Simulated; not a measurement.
# What other settings do to the phonons of CdBr2 (model cell, started as rutile), part 3 of 3

Wanted: the effect of changed and faulty phonon settings on CdBr2 (model cell, started as rutile).

DFT PBE, scalar-relativistic, plane waves, PAW.

So far, lowest optical zone-centre mode (cm⁻¹): step 2 (linear response at the zone centre) -9.55; step 3 (response at finite wavevector) -9.55; step 4 (test: SCF threshold 0.001 eV) -9.56.

The structure was built from a prototype and need not be the compound's stable phase.

## 5. Test: Fermi-Dirac smearing 0.25 eV

The change under test: Fermi-Dirac smearing 0.25 eV. Smearing changes how the states near the Fermi level or the gap screen a displacement. Against the base run the input also has no typed dielectric and Born tensors.

The input, input.yaml:

```yaml
crystal:
  lattice:
    - [6.827804342, 0.0, 0.0]
    - [0.0, 6.827804342, 0.0]
    - [0.0, 0.0, 4.0815411537]
  atoms:
    - { symbol: Cd, position: [0.0, 0.0, 0.0] }
    - { symbol: Cd, position: [0.5, 0.5, 0.5] }
    - { symbol: Br, position: [0.3085301342, 0.3085301342, 0.0] }
    - { symbol: Br, position: [0.6914698658, 0.6914698658, 0.0] }
    - { symbol: Br, position: [0.8085301342, 0.1914698658, 0.5] }
    - { symbol: Br, position: [0.1914698658, 0.8085301342, 0.5] }
kpoints:
  mp_grid: { grid: [4, 4, 6] }
hamiltonian:
  xc: pbe
scf:
  occupations: { method: fermi_dirac, width: 0.25 }
output:
  eigenvalues: true
phonons:
  method: dfpt
  qmesh: [1, 1, 2]
  temperatures: { t_max: 1000, t_step: 50 }
  qpath:
    path:
      - [[0.0, 0.0, 0.0], [0.0, 0.5, 0.0], [0.5, 0.5, 0.0], [0.0, 0.0, 0.0], [0.0, 0.0, 0.5], [0.0, 0.5, 0.5], [0.5, 0.5, 0.5], [0.0, 0.0, 0.5]]
      - [[0.0, 0.5, 0.0], [0.0, 0.5, 0.5]]
      - [[0.5, 0.5, 0.0], [0.5, 0.5, 0.5]]
    npoints: 10
```

The run is started by

```sh
> dft run input.yaml --threads 8 --pin off --max-ram 14336MiB --backend cpu --events-out ev --progress --plain --runs-dir out
```

Numbers of over 12 decimals in the logs are rounded to 6 here.

The log of the run:

```text
band count auto-derived: 45 (N_el = 68.0; filled up to band 34; 41 by the electrons, moments and atoms)
[...]
Crystal: 6 atoms, lattice volume = 190.277 Å³
Basis set: ecut = 420 eV, 3753 PW (Γ), exchange–correlation on 96×96×60 points (8 copies of the dense FFT grid, shifted against one another)
Bands: 45, of which v1, the nominal top of the filled ones, is band 34 counted from 1 (33 counted from 0)
Symmetry: 16 space group operations
k-points: 24 of 96
[...]
SCF iter   1: F=—  HF=-27646.601782 eV  |F-HF|=—  |Δ(HF+E_count)|=         —  Δρ=5.94e-4  dr2=4.43e-4  ethr=1.77e-3  ⟨swp⟩=9.3  Hψ=5031  notcnv=0
[...]
SCF iter  10: F=-27646.605288 eV  HF=-27646.605288 eV  |F-HF|=0.00e0  |Δ(HF+E_count)|=  6.55e-11  Δρ=2.45e-8  dr2=1.22e-12  ethr=1.00e-12  ⟨swp⟩=8.5  Hψ=6265  notcnv=0
SCF 1 converged in 10 iterations: F = -27646.605288 eV  dr2 = 1.22e-12
[...]
SCF converged after 10 iterations
Free energy (F): -27646.605288 eV
[...]
Internal energy: -27646.575993 eV  (E = F + TS)
E sigma→0 (E₀):  -27646.590641 eV
Entropy (-TS):   -0.029295 eV (-4.882 meV/atom)
Fermi energy:    4.590343 eV
[...]
--- Band table (eV; the first three rows and the last of 24) ---
  k-point 0: bands = [... 30 lower, 2.9452, 3.0408, 3.0408, 3.3030, 4.8659, 7.9536, 8.8289, 8.8289, ... 7 higher]
  k-point 1: bands = [... 30 lower, 2.3890, 3.0324, 3.0324, 3.1978, 5.6364, 8.2479, 9.5880, 9.5897, ... 7 higher]
  k-point 2: bands = [... 30 lower, 2.0608, 2.8785, 2.8785, 2.8979, 6.4227, 7.8879, 9.8453, 10.4621, ... 7 higher]
  k-point 23: bands = [... 30 lower, 2.7474, 2.7474, 2.7515, 2.7515, 6.4182, 6.4182, 9.8229, 9.8229, ... 7 higher]
[...]
ASR residual: 8.332e-5 → 0.000e0 eV/Å²; symmetrization residual: 3.764e-6 eV/Å²
  ASR residual per site (eV/Å²): 8.33e-5 8.33e-5 1.95e-5 1.95e-5 1.95e-5 1.95e-5
[...]
--- Phonons (arbitrary-q DFPT): 2 irreducible q on the 1×1×2 mesh ---
[...]
interpolated dispersion: 93 rows × 18 modes
[...]
```

It took 32 s on 8 threads of Arm Neoverse V2, shared host; peak memory 1.5 GiB; 4 min of CPU time.

Numbers from this step:

| Property | Result |
| --- | --- |
| gap on the k-mesh | 1.563 eV |
| sum-rule residual before enforcement | 8.33e-5 eV/Å² |
| highest optical mode at the zone centre (no LO-TO term) | 160 cm⁻¹ |
| lowest optical zone-centre mode | -9.44 cm⁻¹ |
| lowest mode on the q mesh (acoustic modes at Γ apart) | -9.44 cm⁻¹ |
| highest frequency at a solved wavevector (no LO-TO term at Γ) | 165.4 cm⁻¹ |

Frequencies (cm⁻¹) solved at each irreducible wavevector; negative means imaginary. Frequencies by wavevector, by row:

```
q in reciprocal lattice units  star  mode 1  mode 2  mode 3  mode 4  mode 16  mode 17  mode 18
                        0 0 0     1    -9.4       0       0       0    148.2    148.2      160
                     0 0 -0.5     1      34      34    34.4    34.4    141.7    165.4    165.4
```

Without the LO-TO term. Patterns of degenerate modes are one choice out of their space. The modes at Γ (shares of kinetic energy by element, %) (negative means imaginary):

```
mode  frequency (cm⁻¹)  symmetry  Cd %  Br %
   1              -9.4       B1g     0   100
   2               0.0  acoustic    41    59
   3               0.0  acoustic    41    59
   4               0.0  acoustic    41    59
   5              23.7        Eu    57    43
   6              23.7        Eu    57    43
   7              41.4       B1u    58    42
   8              57.8       A2g     0   100
   9              71.7        Eu    44    56
  10              71.7        Eu    44    56
  11              77.9        Eg     0   100
  12              77.9        Eg     0   100
  13             122.4       A1g     0   100
  14             132.1       A2u    59    41
  15             140.0       B1u    42    58
  16             148.2        Eu    57    43
  17             148.2        Eu    57    43
  18             160.0       B2g     0   100
```

With Fermi-Dirac smearing 0.25 eV the modes on the same q mesh, paired by rank, move by up to 0.8 cm⁻¹.

## 6. Results

```yaml
highest_optical_mode_at_the_zone_centre_no_lo_to_term_base: 160 cm⁻¹
lowest_optical_zone_centre_mode_base: -9.6 cm⁻¹
highest_optical_mode_at_the_zone_centre_no_lo_to_term_scf_threshold_0p001_ev: 160 cm⁻¹
lowest_optical_zone_centre_mode_scf_threshold_0p001_ev: -9.6 cm⁻¹
highest_optical_mode_at_the_zone_centre_no_lo_to_term_fermi_dirac_smearing_0p25_ev: 160 cm⁻¹
lowest_optical_zone_centre_mode_fermi_dirac_smearing_0p25_ev: -9.4 cm⁻¹
```

In words: With SCF threshold 0.001 eV the modes on the same q mesh, paired by rank, move by less than 0.1 cm⁻¹. The program converged the ground state far past the typed threshold, as a response run does, so the frequencies hardly move; the sum-rule residuals can still show it. With Fermi-Dirac smearing 0.25 eV the modes on the same q mesh, paired by rank, move by up to 0.8 cm⁻¹. With the field response the log warns that the k mesh is coarse for the force constants too, so the frequencies may not be converged. The q mesh is too sparse to interpolate, so only the solved wavevectors are given. The program warns that the interpolation holds no quadrupole term, so branches close to Γ can be off in this crystal. An optical mode within 15 cm⁻¹ of zero is at the mercy of small errors in the force constants, and even its sign is uncertain. The starting cell was built on a prototype and not taken from a measurement, so the phase need not exist. These are harmonic frequencies at zero temperature: anharmonic shifts, linewidths and thermal expansion are left out.

[Logs are printed without paths, hosts, clocks, repeated set-up lines and the standing remarks that a program may print on its own settings, such as how far it seeks lower states.]

[Hosts, paths, dates, database ids (printed as entryN), source tags and the programs' standing remarks are cut or masked in the printed files.]
